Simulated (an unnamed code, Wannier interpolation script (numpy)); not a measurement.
# honeycomb sheet of AlP: spin Hall conductivity from Wannier functions, part 2 of 2

Aim: the intrinsic spin Hall conductivity of honeycomb sheet of AlP and its change with filling.

unnamed code; PBE, plane waves, spinors with spin–orbit coupling; Wannier interpolation.

So far. Step 5 (Topological invariants): The Z₂ index is 0: no edge states are protected by time reversal. Step 6 (Overlaps and projections): The run wrote the overlaps, projections and energies for the next step.

## 8. A variant

Level of this step: Wannier interpolation of PBE plane-wave DFT on spinors with spin-orbit coupling, PAW potentials; rigid bands, intrinsic parts (Wannier interpolation script (numpy)).

One choice of the model is changed to see whether the results hang on it: a long subspace iteration.

The input, berry.in:

```
seed = w
model = projections
fermi_energy = -1.84557
temperature = 100
threads = 4
meshes = 48 48 1  104 104 1
reduce_mesh = true
outer_window = -14.59 9.47
frozen_window = -14.59 1.45
spread_steps = 150
start = atomic
broadening = 0.1
subspace_iterations = 120
bands_file = bands.tsv
path = 0 0 0  0.5 -0 0  0.33333333 0.33333333 0  0 0 0
check_window = 2.66
```

On the command line:

```sh
> python berry.py berry.in
```

The program printed:

```text
Wannier interpolation of Berry-phase quantities

 bands 42, functions 16, k-points 16 (4 4 1), neighbours 8
 states in the outer window: 32 to 40; frozen: 10 to 12
 subspace: Omega_I = 25.8816 A^2 after 48 iterations; least singular value of the projections 3.97e-02; spread descent 85 steps; share on the trial orbitals 0.9381
 total spread 34.7892 A^2
   n      centre (A)                     spread (A^2)
   1    0.0001    2.4112    5.9032     2.2765
   2    0.0013    2.4112    5.9031     2.2765
   3    0.0000    2.3673    7.7872     3.3020
   4    0.0007    2.3674    7.7874     3.3012
   5   -0.0001    2.9375    6.8144     3.0497
   6   -0.0030    2.9375    6.8144     3.0498
[...]
sums are averaged over 12 operations of the point group (6 with time reversal)

 bands on the path within 2.66 eV of the Fermi level: miss against the run's own, r.m.s. 123.0 meV, largest 561 meV (439 levels)
 model ready after 1 s

 anomalous Hall conductivity at the Fermi level (S/cm)
   mesh            T = 0: yz          zx          xy    |  T: yz          zx          xy       seconds   points summed
   48   48    1          0.0         0.0         0.0  |         0.0         0.0         0.0       0.8      2304
  104  104    1          0.0         0.0         0.0  |         0.0         0.0         0.0       0.4      1120
 mesh 48 48 1: spin Hall z:xy x:yz y:zx       0.1       0.1       0.1; orbital     -78.3      68.6      60.0; Nernst   0.000   0.000   0.000
 mesh 104 104 1: spin Hall z:xy x:yz y:zx       0.1       0.1       0.1; orbital     -79.1      68.0      60.6; Nernst   0.000   0.000   0.000
 largest part removed by the averaging on the shifted mesh 48 48 1 (noise of model and mesh): ahc 0, shc 0, ohc 11

 at the Fermi level, T = 100 K: states below 8.000, density of states 0.000 /eV a cell
[...]
plasma energies xx yy zz (eV):    0.000    0.000    0.000
[...]
spin Hall conductivity ((hbar/e) S/cm); rows current, columns field
   x         0.0        0.0        0.0
             0.0        0.0        0.1
             0.0       -0.1        0.0
   y         0.0        0.0       -0.1
             0.0        0.0        0.0
             0.1        0.0        0.0
   z         0.0        0.1        0.0
            -0.1        0.0        0.0
             0.0        0.0        0.0
 orbital (atom-centred) Hall conductivity ((hbar/e) S/cm); rows current, columns field
   x        -2.1        0.0        0.0
             0.0        2.1       68.0
             0.0      -60.6        0.0
   y         0.0        2.1      -68.0
             2.1        0.0        0.0
            60.6        0.0        0.0
   z         0.0      -79.1        0.0
            79.1        0.0        0.0
             0.0        0.0        0.0
[...]
done after 3 s
```

It took 3.3 s on 4 threads of Arm Neoverse N1, shared host; peak memory 0.08 GiB; 6.1 s of CPU time.

Read from the output:

| Item | Value |
| --- | --- |
| gauge-invariant spread | 25.88 Å² |
| miss along the path near the Fermi energy, r.m.s. | 0.1230 eV |
| miss along the path near the Fermi energy, largest | 0.5611 eV |
| total spread | 34.79 Å² |

The miss along the path goes from 141 to 123 meV r.m.s. That is beyond the limits, so its sums don't count.

## 9. A variant

One choice of the model is changed to see whether the results hang on it: no averaging over the point group.

The input, berry.in:

```
seed = w
model = projections
fermi_energy = -1.84557
temperature = 100
threads = 4
meshes = 48 48 1
outer_window = -14.59 9.47
frozen_window = -14.59 1.45
subspace_iterations = 15
spread_steps = 150
start = atomic
broadening = 0.1
symmetrise = false
reduce_mesh = false
bands_file = bands.tsv
path = 0 0 0  0.5 -0 0  0.33333333 0.33333333 0  0 0 0
check_window = 2.66
```

On the command line:

```sh
> python berry.py berry.in
```

The program printed:

```text
Wannier interpolation of Berry-phase quantities

 bands 42, functions 16, k-points 16 (4 4 1), neighbours 8
 states in the outer window: 32 to 40; frozen: 10 to 12
 subspace: Omega_I = 25.8939 A^2 after 15 iterations; least singular value of the projections 3.97e-02; spread descent 150 steps; share on the trial orbitals 0.9418
 total spread 33.4760 A^2
   n      centre (A)                     spread (A^2)
   1    0.1710    2.3735    5.9140     2.3019
   2    0.7335    2.6966    6.5161     2.4275
   3    0.4115    2.5109    7.5597     2.3947
   4    0.0074    2.2791    7.6890     3.5433
   5   -0.7242    2.8255    6.9025     2.4939
   6   -0.7496    2.7156    6.5543     2.4099
[...]
sums are averaged over 1 operations of the point group (0 with time reversal)

 bands on the path within 2.66 eV of the Fermi level: miss against the run's own, r.m.s. 140.6 meV, largest 580 meV (452 levels)
 model ready after 1 s

 anomalous Hall conductivity at the Fermi level (S/cm)
   mesh            T = 0: yz          zx          xy    |  T: yz          zx          xy       seconds   points summed
   48   48    1          0.0         0.0         0.0  |         0.0         0.0         0.0       0.7      2304
 mesh 48 48 1: spin Hall z:xy x:yz y:zx       0.1       0.1       0.1; orbital     -75.4      74.6      78.5; Nernst   0.000   0.000   0.000
 largest part removed by the averaging on the shifted mesh 48 48 1 (noise of model and mesh): ahc 0, shc 0, ohc 0

 at the Fermi level, T = 100 K: states below 8.000, density of states 0.000 /eV a cell
[...]
plasma energies xx yy zz (eV):    0.000    0.000    0.000
 spin moment of the model (muB):    0.000    0.000   -0.002
[...]
spin Hall conductivity ((hbar/e) S/cm); rows current, columns field
   x         0.0        0.0        0.0
             0.0        0.0        0.1
             0.0       -0.1        0.0
   y         0.0        0.0       -0.1
             0.0        0.0        0.0
             0.1        0.0        0.0
   z         0.0        0.1        0.0
            -0.1        0.0        0.0
             0.0        0.0        0.0
 orbital (atom-centred) Hall conductivity ((hbar/e) S/cm); rows current, columns field
   x         2.7        0.3        0.4
            -2.5        3.9       74.6
            -7.3      -63.4       -0.3
   y         0.3       -4.1      -74.8
             1.8        4.7       -0.3
            78.5       -1.4        0.1
   z        -1.0      -75.4       -0.1
            77.0       -0.3       -0.3
            -0.8       -0.6        0.3
[...]
done after 2 s
```

It took 2.9 s on 4 threads; peak memory 0.08 GiB; 4.7 s of CPU time.

Read from the output:

```yaml
gauge_invariant_spread: 25.89 Å²
miss_along_the_path_near_the_fermi_energy_r_m_s: 0.1406 eV
miss_along_the_path_near_the_fermi_energy_largest: 0.5799 eV
total_spread: 33.48 Å²
```

The miss along the path goes from 141 to 141 meV r.m.s. That is beyond the limits, so its sums don't count.

## 10. Outcome

| Quantity | Value |
| --- | --- |
| Hall conductivities | none obtained |

In words: No Hall value is taken from this chain: the model missed its limits, as told above.

[Logs and program files are shortened in this print: banners, set-up blocks, solver, clock and traceback lines can be left out without a mark of their own.]

[Logs are printed without paths, hosts, clocks, repeated set-up lines and the standing remarks that a program may print on its own settings, such as how far it seeks lower states.]

[Hosts, paths, dates, database ids (printed as entryN), source tags and the programs' standing remarks are cut or masked in the printed files.]

[Where a cell is said to come from a database of computed structures, the database is the Materials Project.]

[Lattice constants of own cells that a recipe calls measured were typed without a cited source.]
